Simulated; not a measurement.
Computed results, one entry a study.

```
! title: Converging the field response of a BaTiO3 (001), TiO2 faces film
! method: plane-wave DFT, PBE, built-in PAW (and 4 further levels or steps)
! program: unnamed code
! settings of one run: compound BaTiO3, prototype perovskite, face (001), TiO2 faces, units 2, setting first choice
! cost: 21 runs, 3.3 min in all on 4 threads of AMD EPYC 9R45, shared host (the runs of this entry)
! notes: The program’s warnings: metallic iterate and xc potential rough in thin density. The film is symmetric and its atoms are held, so the dipole is the electronic response to the field alone. Times of a few seconds on a shared host rank the settings only roughly.
! equivalent conductor thickness, first choice: 8.925 Å
! equivalent conductor thickness, cutoff 600 eV: 8.925 Å
! equivalent conductor thickness, mesh 2x2: 9.031 Å
! equivalent conductor thickness, vacuum 26 Å: 8.924 Å
! equivalent conductor thickness, SCF threshold 1e-04 eV: 9.329 Å
! equivalent conductor thickness, LDA, built-in PAW (420 eV): 8.935 Å
! equivalent conductor thickness, r2SCAN, built-in PAW (500 eV): 8.763 Å
CELL_PARAMETERS angstrom
4.00000 0.00000 0.00000
0.00000 4.00000 0.00000
0.00000 0.00000 26.00000
ATOMIC_POSITIONS crystal
Ti 0.50000 0.50000 0.34615
O 0.00000 0.50000 0.34615
O 0.50000 0.00000 0.34615
Ba 0.00000 0.00000 0.42308
O 0.50000 0.50000 0.42308
Ti 0.50000 0.50000 0.50000
O 0.00000 0.50000 0.50000
O 0.50000 0.00000 0.50000
Ba 0.00000 0.00000 0.57692
O 0.50000 0.50000 0.57692
Ti 0.50000 0.50000 0.65385
O 0.00000 0.50000 0.65385
O 0.50000 0.00000 0.65385
```

[Logs are printed without paths, hosts, clocks, repeated set-up lines and the standing remarks that a program may print on its own settings, such as how far it seeks lower states.]

[Hosts, paths, dates, database ids (printed as entryN), source tags and the programs' standing remarks are cut or masked in the printed files.]

[Maps of the electrostatic potential energy from the program leave out the sawtooth potential of an applied field or a dipole correction, so their vacuum need not be flat; planar profiles and work functions include it.]
